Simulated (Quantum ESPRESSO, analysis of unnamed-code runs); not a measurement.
## N_C-V_Si (Si site 1) basal in SiC (P6_3mc): configuration coordinates (0/−1) (Quantum ESPRESSO)

How strongly does a change of charge (0/−1) at N_C-V_Si (Si site 1) basal couple to the lattice of SiC (P6_3mc)? Model: a cell of 96 host atoms with 1 site emptied and 1 N put on a site of the host.

Program: Quantum ESPRESSO 7.5. Level of theory: Quantum ESPRESSO plane-wave DFT, PBE, GBRV 1.5 PBE potentials; two charge states of a defect supercell and the line between their minima. Results are calculated unless marked as measured.

**1. Starting point**

The cell holds 95 atoms: 47 Si, 47 C and 1 N. Cell: a = 10.714 Å, b = 10.714 Å, c = 10.126 Å, α = 90.0°, β = 90.0°, γ = 120.0°. It derives from SiC. Nearest the centre at fractional (0.500, 0.500, 0.500): N91 at 1.87 Å, C67 at 1.88 Å, C45 at 1.90 Å, C87 at 1.90 Å, Si9 at 3.07 Å, Si3 at 3.08 Å, Si74 at 3.08 Å, Si30 at 3.09 Å.

The host's cell was relaxed beforehand at this level; the supercell's shortest repeat is 10.1 Å, and it is sampled at the zone centre.

**2. Relaxation at charge 0**

Each charge is relaxed from slightly displaced atoms, without symmetry and at a held total moment; a net charge is offset by a uniform background.

File pw.in:

```
&CONTROL
  calculation = 'relax'
  prefix = 'pwscf'
  outdir = './tmp'
  pseudo_dir = './pseudo'
  tprnfor = .true.
  disk_io = 'low'
  nstep = 90
  forc_conv_thr = 0.00047
  etot_conv_thr = 0.0001
/
&SYSTEM
  ibrav = 0
  nat = 95
  ntyp = 3
  ecutwfc = 45
  ecutrho = 360
  nbnd = 199
  occupations = 'smearing'
  smearing = 'fd'
  degauss = 0.00073499
  nspin = 2
  starting_magnetization(1) = 0.125
  starting_magnetization(2) = 0.125
  starting_magnetization(3) = 0.1
  tot_magnetization = 1
  nosym = .true.
/
&ELECTRONS
  conv_thr = 1d-07
  electron_maxstep = 100
  mixing_beta = 0.3
/
&IONS
  ion_dynamics = 'bfgs'
/
ATOMIC_SPECIES
Si    28.0850 si_pbe_v1.uspp.F.UPF
C     12.0110 c_pbe_v1.2.uspp.F.UPF
N     14.0070 n_pbe_v1.2.uspp.F.UPF
CELL_PARAMETERS angstrom
   9.2789680292    5.3572145587    0.0000000000
  -9.2789680292    5.3572145587    0.0000000000
   0.0000000000    0.0000000000   10.1255594707
ATOMIC_POSITIONS crystal
Si     0.0004192325    0.0004172438    0.4994454690
Si     0.1653102889    0.3334166499    0.4983825519
Si     0.3352582224    0.1684943300    0.4991224221
[... 1 atom line left out ...]
Si     0.1654492330    0.1652788263    0.2498534864
[... 3 atom lines left out ...]
Si     0.3331983322    0.3329449331    0.7461683544
[... 5 atom lines left out ...]
C      0.3324497407    0.1677634491    0.1893112831
[... 1 atom line left out ...]
C      0.1689487249    0.3366523664    0.6884291495
C      0.3324682940    0.1677403487    0.6881542459
[... 1 atom line left out ...]
C      0.1692198939    0.1681412505    0.4369438604
[... 6 atom lines left out ...]
Si     0.3352640181    0.6690018071    0.4992175007
[... 2 atom lines left out ...]
Si     0.3346073528    0.5019910963    0.2508643051
[... 1 atom line left out ...]
Si     0.1675095196    0.4991420269    0.7507609037
[... 6 atom lines left out ...]
C      0.3318855963    0.6651618863    0.1876832481
[... 2 atom lines left out ...]
C      0.3301346466    0.6666974548    0.6878374489
[... 2 atom lines left out ...]
C      0.3312876384    0.4977426163    0.4397952747
[... 4 atom lines left out ...]
Si     0.6678943930    0.3348101513    0.4998713158
[... 1 atom line left out ...]
Si     0.4994810666    0.3328015353    0.2494525161
[... 2 atom lines left out ...]
Si     0.4991018625    0.1634935889    0.7495877771
[... 6 atom lines left out ...]
C      0.6662106550    0.3333653085    0.1873312416
[... 2 atom lines left out ...]
C      0.6672508370    0.3323551848    0.6881026847
[... 1 atom line left out ...]
C      0.5017526674    0.3358225352    0.4360980837
[... 5 atom lines left out ...]
Si     0.6665219370    0.8335859589    0.4985768092
Si     0.8318766931    0.6676566795    0.4984120878
Si     0.4993795517    0.8353696714    0.2498058641
Si     0.6656102610    0.6649530853    0.2489219720
Si     0.8312845453    0.4995662257    0.2501862972
Si     0.4998656238    0.6677980135    0.7503999956
Si     0.6663536843    0.4964132236    0.7512120195
Si     0.8332413607    0.8333860216    0.7477488536
[... 3 atom lines left out ...]
C      0.4938567091    0.4970393852    0.1865130099
[... 2 atom lines left out ...]
C      0.4999639513    0.4998863577    0.6873568243
C      0.6680912434    0.8334559243    0.6876194831
C      0.8332059469    0.6682251385    0.6862862948
C      0.4991046857    0.8306697546    0.4377409145
N      0.6648062401    0.6648181370    0.4404957143
C      0.8338647417    0.4981705762    0.4390880136
[... 2 atom lines left out ...]
C      0.8328660667    0.8333014804    0.9397027095
K_POINTS gamma
```

Run with:

```console
$ OMP_NUM_THREADS=1 mpirun -n 4 pw.x -in pw.in > pw.out
```

Log:

```text
[shortened: banners, details of potentials and solvers, and blank lines are left out]
     gamma-point specific algorithms are used
     one sub-group per band group will be used
     scalapack distributed-memory algorithm (size of sub-group:  2*  2 procs)
     bravais-lattice index     =            0
     lattice parameter (alat)  =      20.2473  a.u.
     unit-cell volume          =    6793.3555 (a.u.)^3
     number of atoms/cell      =           95
     number of atomic types    =            3
     number of electrons       =       381.00 (up: 191.00, down: 190.00)
     number of Kohn-Sham states=          199
     kinetic-energy cutoff     =      45.0000  Ry
     charge density cutoff     =     360.0000  Ry
     scf convergence threshold =      1.0E-07
     mixing beta               =       0.3000
     number of iterations used =            8  plain     mixing
     energy convergence thresh.=      1.0E-04
     force convergence thresh. =      4.7E-04
     Exchange-correlation= SLA  PW   PBE  PBE
                           (   1   4   3   4   0   0   0)
     nstep                     =           90
     crystal axes: (cart. coord. in units of alat)
               a(1) = (   0.866025   0.500000   0.000000 )
               a(2) = (  -0.866025   0.500000   0.000000 )
               a(3) = (   0.000000   0.000000   0.945040 )
     PseudoPot. # 1 for Si read from file:
     si_pbe_v1.uspp.F.UPF
     Pseudo is Ultrasoft + core correction, Zval =  4.0
[...]
PseudoPot. # 2 for C  read from file:
     c_pbe_v1.2.uspp.F.UPF
     Pseudo is Ultrasoft + core correction, Zval =  4.0
     PseudoPot. # 3 for N  read from file:
     n_pbe_v1.2.uspp.F.UPF
     Pseudo is Ultrasoft + core correction, Zval =  5.0
     atomic species   valence    mass     pseudopotential
     Si                4.00    28.08500     Si( 1.00)
     C                 4.00    12.01100     C ( 1.00)
     N                 5.00    14.00700     N ( 1.00)
     Starting magnetic structure
     atomic species   magnetization
     Si              0.125
     C               0.125
     N               0.100
     No symmetry found
     site n.     atom                  positions (alat units)
         1        Si     tau(   1) = (   0.0000017   0.0004182   0.4719957  )
         2        Si     tau(   2) = (  -0.1455844   0.2493635   0.4709912  )
         3        Si     tau(   3) = (   0.1444218   0.2518763   0.4716904  )
         4        Si     tau(   4) = (  -0.2895438   0.1673524   0.2366620  )
[...]
number of k points=     1  Fermi-Dirac smearing, width (Ry)=  0.0007
                       cart. coord. in units 2pi/alat
        k(    1) = (   0.0000000   0.0000000   0.0000000), wk =   1.0000000
     Dense  grid:   391780 G-vectors     FFT dimensions: ( 125, 125, 120)
     Smooth grid:   138611 G-vectors     FFT dimensions: (  90,  90,  81)
     Generating pointlists ...
     new r_m :   0.0706 (alat units)  1.4291 (a.u.) for type    1
     new r_m :   0.0706 (alat units)  1.4291 (a.u.) for type    2
     new r_m :   0.0720 (alat units)  1.4572 (a.u.) for type    3
     starting charge     380.9665, renormalised to     381.0000
     Self-consistent Calculation
     iteration #  1     ecut=    45.00 Ry     beta= 0.30
     total energy              =   -1010.54526607 Ry
     estimated scf accuracy    <      19.96993232 Ry
     total magnetization       =     1.00 Bohr mag/cell
     absolute magnetization    =     2.83 Bohr mag/cell
     iteration #  2     ecut=    45.00 Ry     beta= 0.30
     total energy              =   -1011.17963631 Ry
     estimated scf accuracy    <       3.27875010 Ry
     total magnetization       =     1.00 Bohr mag/cell
[...]
c_bands:  1 eigenvalues not converged
     c_bands:  1 eigenvalues not converged
[...]
[... 106 further cycles ...]
[...]
iteration #  7     ecut=    45.00 Ry     beta= 0.30
     total energy              =   -1012.30609829 Ry
     estimated scf accuracy    <          1.5E-09 Ry
     total magnetization       =     1.00 Bohr mag/cell
     absolute magnetization    =     2.75 Bohr mag/cell
     iteration #  8     ecut=    45.00 Ry     beta= 0.30
     Magnetic moment per site  (integrated on atomic sphere of radius R)
     atom   1 (R=0.069)  charge=  0.7715  magn=  0.0009
     atom   2 (R=0.069)  charge=  0.7770  magn= -0.0007
     atom   3 (R=0.069)  charge=  0.7770  magn= -0.0007
     atom   4 (R=0.069)  charge=  0.7680  magn= -0.0004
[...]
End of self-consistent calculation
 ------ SPIN UP ------------
          k = 0.0000 0.0000 0.0000 ( 17331 PWs)   bands (ev):
    -6.6565  -6.0166  -5.0541  -4.9994  -4.8599  -4.8581  -4.8502  -4.8377
    -4.6687  -4.3847  -3.7642  -3.7542  -3.7503  -3.7488  -3.7470  -3.7230
    -3.7122  -3.7069  -3.6758  -3.6267  -3.4103  -3.0654  -2.8747  -2.7772
    -2.7234  -2.4967  -2.3116  -2.3049  -2.1398  -2.0897  -2.0495  -1.9528
[...]
------ SPIN DOWN ----------
          k = 0.0000 0.0000 0.0000 ( 17331 PWs)   bands (ev):
    -6.6440  -6.0087  -5.0574  -4.9829  -4.8525  -4.8477  -4.8460  -4.7996
    -4.6652  -4.3976  -3.7540  -3.7501  -3.7483  -3.7468  -3.7318  -3.7091
    -3.7010  -3.6954  -3.6618  -3.6124  -3.3652  -3.0418  -2.8496  -2.7601
    -2.7575  -2.4756  -2.2670  -2.2602  -2.1345  -2.0802  -2.0392  -1.9411
[...]
the spin up/dw Fermi energies are     9.7491    9.4377 ev
!    total energy              =   -1012.30609829 Ry
     estimated scf accuracy    <          2.0E-10 Ry
     smearing contrib. (-TS)   =      -0.00000000 Ry
     internal energy E=F+TS    =   -1012.30609829 Ry
     The total energy is F=E-TS. E is the sum of the following terms:
     one-electron contribution =     233.67273764 Ry
     hartree contribution      =     122.65891226 Ry
     xc contribution           =    -385.93363961 Ry
     ewald contribution        =    -982.70410857 Ry
     total magnetization       =     1.00 Bohr mag/cell
     absolute magnetization    =     2.75 Bohr mag/cell
     convergence has been achieved in   8 iterations
     Forces acting on atoms (cartesian axes, Ry/au):
     atom    1 type  1   force =    -0.00003770   -0.00003490   -0.00008089
     atom    2 type  1   force =    -0.00038404    0.00009796    0.00005068
     atom    3 type  1   force =     0.00011563    0.00003443    0.00011914
     atom    4 type  1   force =     0.00005649    0.00019555    0.00013902
[...]
Total force =     0.002997     Total SCF correction =     0.000019
     Energy error            =      2.6E-05 Ry
     Gradient error          =      5.9E-04 Ry/Bohr
     number of scf cycles    =  12
     number of bfgs steps    =  11
     energy             old  =   -1012.3060726398 Ry
     energy             new  =   -1012.3060982893 Ry
     CASE: energy            _new < energy            _old
     new trust radius        =       0.0019268295 bohr
     new conv_thr            =       0.0000000010 Ry
ATOMIC_POSITIONS (crystal)
Si              -0.0002382654        0.0000998809        0.4999582781
Si               0.1651120631        0.3316765964        0.5013758760
Si               0.3313448474        0.1654716775        0.5013614084
Si               0.0000138115        0.3337765071        0.2497530552
[...]
Generating pointlists ...
     Self-consistent Calculation
     iteration #  1     ecut=    45.00 Ry     beta= 0.30
     total energy              =   -1012.30610911 Ry
     estimated scf accuracy    <       0.00000577 Ry
     total magnetization       =     1.00 Bohr mag/cell
     absolute magnetization    =     2.75 Bohr mag/cell
     iteration #  2     ecut=    45.00 Ry     beta= 0.30
     total energy              =   -1012.30610927 Ry
     estimated scf accuracy    <       0.00000135 Ry
     total magnetization       =     1.00 Bohr mag/cell
[...]
iteration #  6     ecut=    45.00 Ry     beta= 0.30
     total energy              =   -1012.30610943 Ry
     estimated scf accuracy    <          2.9E-09 Ry
     total magnetization       =     1.00 Bohr mag/cell
     absolute magnetization    =     2.75 Bohr mag/cell
     iteration #  7     ecut=    45.00 Ry     beta= 0.30
     Magnetic moment per site  (integrated on atomic sphere of radius R)
     atom   1 (R=0.069)  charge=  0.7714  magn=  0.0009
     atom   2 (R=0.069)  charge=  0.7770  magn= -0.0007
     atom   3 (R=0.069)  charge=  0.7770  magn= -0.0007
     atom   4 (R=0.069)  charge=  0.7680  magn= -0.0004
[...]
End of self-consistent calculation
 ------ SPIN UP ------------
          k = 0.0000 0.0000 0.0000 ( 17331 PWs)   bands (ev):
    -6.6570  -6.0166  -5.0541  -4.9993  -4.8596  -4.8582  -4.8500  -4.8383
    -4.6684  -4.3848  -3.7648  -3.7542  -3.7501  -3.7487  -3.7475  -3.7229
    -3.7124  -3.7068  -3.6763  -3.6266  -3.4098  -3.0654  -2.8749  -2.7775
    -2.7230  -2.4966  -2.3116  -2.3053  -2.1401  -2.0898  -2.0495  -1.9524
[...]
------ SPIN DOWN ----------
          k = 0.0000 0.0000 0.0000 ( 17331 PWs)   bands (ev):
    -6.6445  -6.0087  -5.0574  -4.9827  -4.8522  -4.8475  -4.8462  -4.8001
    -4.6649  -4.3977  -3.7541  -3.7503  -3.7479  -3.7472  -3.7323  -3.7090
    -3.7010  -3.6958  -3.6616  -3.6127  -3.3648  -3.0419  -2.8498  -2.7604
    -2.7571  -2.4757  -2.2669  -2.2605  -2.1347  -2.0804  -2.0391  -1.9407
[...]
the spin up/dw Fermi energies are     9.7488    9.4373 ev
!    total energy              =   -1012.30610943 Ry
     estimated scf accuracy    <          4.3E-10 Ry
     smearing contrib. (-TS)   =      -0.00000000 Ry
     internal energy E=F+TS    =   -1012.30610943 Ry
     The total energy is F=E-TS. E is the sum of the following terms:
     one-electron contribution =     233.67007196 Ry
     hartree contribution      =     122.66014657 Ry
     xc contribution           =    -385.93414712 Ry
     ewald contribution        =    -982.70218084 Ry
     total magnetization       =     1.00 Bohr mag/cell
     absolute magnetization    =     2.75 Bohr mag/cell
     convergence has been achieved in   7 iterations
     Forces acting on atoms (cartesian axes, Ry/au):
     atom    1 type  1   force =    -0.00008749   -0.00001416   -0.00001287
     atom    2 type  1   force =    -0.00015717    0.00004314    0.00003414
     atom    3 type  1   force =     0.00002276    0.00001696    0.00007566
     atom    4 type  1   force =     0.00006156    0.00016879   -0.00000045
[...]
Total force =     0.002084     Total SCF correction =     0.000021
     Energy error            =      1.1E-05 Ry
     Gradient error          =      3.8E-04 Ry/Bohr
     bfgs converged in  13 scf cycles and  12 bfgs steps
     (criteria: energy <  1.0E-04 Ry, force <  4.7E-04 Ry/Bohr)
     End of BFGS Geometry Optimization
     Final energy             =   -1012.3061094346 Ry
Begin final coordinates
ATOMIC_POSITIONS (crystal)
Si              -0.0002382654        0.0000998809        0.4999582781
Si               0.1651120631        0.3316765964        0.5013758760
Si               0.3313448474        0.1654716775        0.5013614084
Si               0.0000138115        0.3337765071        0.2497530552
[...]
End final coordinates
   JOB DONE.
```

Elapsed: 26 min, on 4 MPI ranks of Arm Neoverse V2, shared host; peak memory 3 GiB.

Step by step:

| step | energy less that of the first step (eV) |
| --- | --- |
| 0 | 0.0000 |
| 1 | -1.0840 |
| 2 | -1.4431 |
| 3 | -1.5919 |
| 4 | -1.7050 |
| 5 | -1.7488 |
| 6 | -1.7704 |
| 7 | -1.7799 |
| 8 | -1.7835 |
| 9 | -1.7850 |
| 10 | -1.7858 |
| 11 | -1.7861 |
| 12 | -1.7863 |

The atoms that moved most (Å):

```csv
atom,dx,dy,dz,length
N91,-0.003,0.265,-0.120,0.291
C67,0.182,-0.131,-0.039,0.228
C45,-0.184,-0.086,-0.076,0.217
C87,-0.005,-0.023,0.205,0.206
C84,0.026,0.072,0.048,0.090
Si76,-0.010,0.044,0.047,0.065
C92,-0.055,0.008,-0.018,0.058
C24,0.008,-0.020,0.051,0.055
```

Levels next to the filling edge at the end (bands from 1, the run's own zero):

| spin | band | energy (eV) | filled by count |
| --- | --- | --- | --- |
| up | 187 | 8.761 | yes |
| up | 188 | 8.940 | yes |
| up | 189 | 8.961 | yes |
| up | 190 | 9.151 | yes |
| up | 191 | 9.257 | yes |
| up | 192 | 10.125 | no |
| up | 193 | 11.402 | no |
| up | 194 | 11.406 | no |
| up | 195 | 11.521 | no |
| up | 196 | 11.570 | no |
| down | 186 | 8.492 | yes |
| down | 187 | 8.733 | yes |
| down | 188 | 9.009 | yes |
| down | 189 | 9.038 | yes |
| down | 190 | 9.164 | yes |
| down | 191 | 10.013 | no |
| down | 192 | 10.493 | no |
| down | 193 | 11.405 | no |
| down | 194 | 11.407 | no |
| down | 195 | 11.517 | no |

From the first step to the last the energy fell by 1.786 eV, and the largest move was 0.29 Å (N91).

(Continued in part 2 of 2.)

[Logs are printed without paths, hosts, clocks, repeated set-up lines and the standing remarks that a program may print on its own settings, such as how far it seeks lower states.]

[Hosts, paths, dates, database ids (printed as entryN), source tags and the programs' standing remarks are cut or masked in the printed files.]
